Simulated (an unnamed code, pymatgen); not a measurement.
## Diffraction from Zn₂CoS₂O with the Co site 3 moved along a free direction

```cif
data_sample
_cell_length_a 3.57476
_cell_length_b 3.57476
_cell_length_c 8.77437
_cell_angle_alpha 90.0000
_cell_angle_beta 90.0000
_cell_angle_gamma 120.0000
_space_group_name_H-M_alt 'P3m1'
_space_group_IT_number 156
loop_
_space_group_symop_operation_xyz
  'x,y,z'
  '-y,x-y,z'
  '-x+y,-x,z'
  '-y,-x,z'
  '-x+y,y,z'
  'x,x-y,z'
loop_
_atom_site_label
_atom_site_type_symbol
_atom_site_fract_x
_atom_site_fract_y
_atom_site_fract_z
_atom_site_occupancy
  Zn1 Zn 0.333333 0.666667 0.69802 1
  Zn2 Zn 0.666667 0.333333 0.33131 1
  Co1 Co 0.000000 0.000000 0.97085 1
  S1 S 0.666667 0.333333 0.59238 1
  S2 S 0.000000 0.000000 0.22555 1
  O1 O 0.333333 0.666667 0.91959 1
```

A made-up structure: cell and coordinates come from a PBEsol relaxation of a made-up starting structure.

Simulated with pymatgen: kinematic powder X-ray diffraction, neutral independent atoms without anomalous dispersion, Lorentz-polarisation factor of an unpolarised beam without monochromator; isotropic B of 0.96 Å² (Zn), 0.95 Å² (Co), 0.92 Å² (S) and 1.2 Å² (O). In this Laue class inequivalent planes fall at the same angle; a line is named by one strong member, which may differ between radiations.

Radiation: Cr Kα (mean) X-rays, λ = 2.291 Å; lines of intensity 0.1 or more. Sites are counted in the order of the table. The series: the Co site 3 moved along a free direction, symmetry kept. The site goes to (0.0000, 0.0000, 0.9759); (0.0000, 0.0000, 0.9913) at the smallest and largest shift.

Line positions don't change along the series; relative intensities do.

| 2θ (°) | hkl | shift (Å) = 0 | 0.0448 | 0.1793 |
| --- | --- | --- | --- | --- |
| 15.00 | 001 | 1.1 | 0.7 | 0.1 |
| 30.27 | 002 | 4.5 | 4.1 | 3.4 |
| 43.43 | 100 | 0.5 | 0.5 | 0.5 |
| 46.12 | 003 | 24.6 | 24.6 | 23.9 |
| 46.20 | 101 | 100.0 | 100.0 | 100.0 |
| 53.85 | 012 | 18.6 | 18.7 | 18.9 |
| 62.96 | 004 | 1.1 | 1.0 | 0.7 |
| 65.20 | 103 | 9.9 | 8.8 | 6.2 |
| 79.58 | 104 | 30.2 | 30.1 | 29.3 |
| 79.72 | 110 | 32.3 | 32.0 | 31.2 |
| 81.50 | 005 | 1.3 | 1.1 | 0.5 |
| 81.69 | 111 | 0.1 | <0.1 | <0.1 |
| 87.58 | 112 | 1.6 | 1.4 | 1.2 |
| 97.24 | 015 | 9.9 | 10.7 | 13.0 |
| 97.37 | 113 | 19.2 | 19.2 | 18.8 |
| 97.43 | 021 | 13.1 | 13.1 | 13.0 |
| 103.13 | 006 | 0.4 | 0.5 | 1.0 |
| 103.39 | 202 | 4.1 | 4.1 | 4.1 |
| 111.52 | 114 | 1.8 | 1.7 | 1.3 |
| 113.71 | 023 | 3.7 | 3.3 | 2.4 |

Among lines that reach an intensity of 2 and stay in both lists, at shift (Å) = 0.1793 015 rises most in proportion (9.9 to 13.0) and 103 falls most (9.9 to 6.2). Each list is scaled to its own strongest line, so a change of that line moves all others; ratios of lines are what counts.

Q: Read shift (Å) from I(015) = 11.57, I(103) = 7.75.

The ratio I(015)/I(103) runs 1.002 at 0, 1.227 at 0.0448, 2.117 at 0.1793. The sample's 1.493 interpolates to 0.093 on a logarithmic scale of the ratio; the value used was 0.0897.

Measured cost of this study's runs, whether or not they are used above (Zn2CoS2O), all on 4 threads of Arm Neoverse V1, shared host:

| program | run | level | atoms | k-mesh | cutoff | runs | wall time |
| --- | --- | --- | --- | --- | --- | --- | --- |
| pymatgen | X-ray powder pattern | – | – | – | – | 4 | 1.5 to 1.7 s each |
| unnamed code | cell relaxation | PBEsol, spin-polarised | 6 | 9×9×3 | 420 eV | 1 | 53 s |

[Logs are printed without paths, hosts, clocks, repeated set-up lines and the standing remarks that a program may print on its own settings, such as how far it seeks lower states.]

[A formula made up here can match a known compound.]
